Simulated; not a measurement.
# puckered SnSe 3 layers, AB: dipole of the cell against applied field, fitted and tested on a withheld row

System: puckered SnSe 3 layers, AB, 6 Sn and 6 Se in the cell. Cell as run: a = 4.311, b = 4.232, c = 32.414 Å, angles 90.0, 90.0, 90.0°, 12 atoms. From the study “3-layer puckered SnSe (AB) in a perpendicular field”.

Method: plane-wave DFT, PBE-D3(BJ), built-in PAW; response to a field along the normal, atoms held. The program's warnings: xc potential rough in thin density. Semilocal functionals give gaps that are too small, and excitons are not included. Spin-orbit coupling is left out, which matters for the bands of elements this heavy.

The table, with one value held back:

| applied field (V/Å) | dipole of the cell (e·Å) |
| --- | --- |
| -0.4 | -0.663 |
| -0.3 | -0.497 |
| -0.2 | -0.331 |
| -0.1 | -0.166 |
| -0.05 | ? |
| 0 | 0.000 |
| 0.05 | 0.083 |
| 0.1 | 0.166 |
| 0.2 | 0.331 |
| 0.3 | 0.497 |
| 0.4 | 0.663 |

**Question.** Choose a law, fit it, and give the withheld dipole of the cell (applied field = -0.05 V/Å).

**Law.** In a weak field the induced dipole is proportional to the field, so the points should lie on a straight line whose intercept is the permanent dipole. In symbols, p = c0 + c1 F, with dipole of the cell in e·Å.

**Fit.** Least squares on 10 rows: the means are 0.005 for F and 0.0083 for the value; the sums about the means are Sxx = 0.60225 and Sxy = 0.997935. So c1 = Sxy/Sxx = 1.65701 and c0 = 0.0083 − c1 × 0.005 = 1.4944e-5.

| applied field (V/Å) | computed | fit | computed − fit |
| --- | --- | --- | --- |
| -0.4 | -0.663 | -0.6628 | -0.0002 |
| -0.3 | -0.497 | -0.4971 | 0.0001 |
| -0.2 | -0.331 | -0.3314 | 0.0004 |
| -0.1 | -0.166 | -0.1657 | -0.0003 |
| 0 | 0.000 | 0.0000 | 0.0000 |
| 0.05 | 0.083 | 0.0829 | 0.0001 |
| 0.1 | 0.166 | 0.1657 | 0.0003 |
| 0.2 | 0.331 | 0.3314 | -0.0004 |
| 0.3 | 0.497 | 0.4971 | -0.0001 |
| 0.4 | 0.663 | 0.6628 | 0.0002 |

The slope, 1.66 e Å²/V, is the response of the cell; times 14.40 eV Å it is a polarisability volume α of 23.9 Å³. Over the cell's area of 18.24 Å², 4πα/A = 16.4 Å, which in a slab model is d (1 − 1/ε).

**Prediction.** At applied field = -0.05 V/Å the law predicts -0.0828 e·Å. The computed value is -0.083 e·Å, within one unit of its last digit of the prediction. The row lies between fitted rows, so this is an interpolation. The miss is of the size of the rounding of the printed values.

Measured cost of this study's runs, whether or not they are used above (PBE-D3(BJ), SnSe, 12 atoms, k-mesh 10×10×1, cutoff 420 eV), all on 4 threads of Arm Neoverse V1, shared host:

| run | runs | wall time |
| --- | --- | --- |
| SCF, bands and DOS | 1 | 3.8 min |
| SCF and bands | 10 | 4.2 to 4.5 min each |

[Hosts, paths, dates, database ids (printed as entryN), source tags and the programs' standing remarks are cut or masked in the printed files.]

[Maps of the electrostatic potential energy from the program leave out the sawtooth potential of an applied field or a dipole correction, so their vacuum need not be flat; planar profiles and work functions include it.]
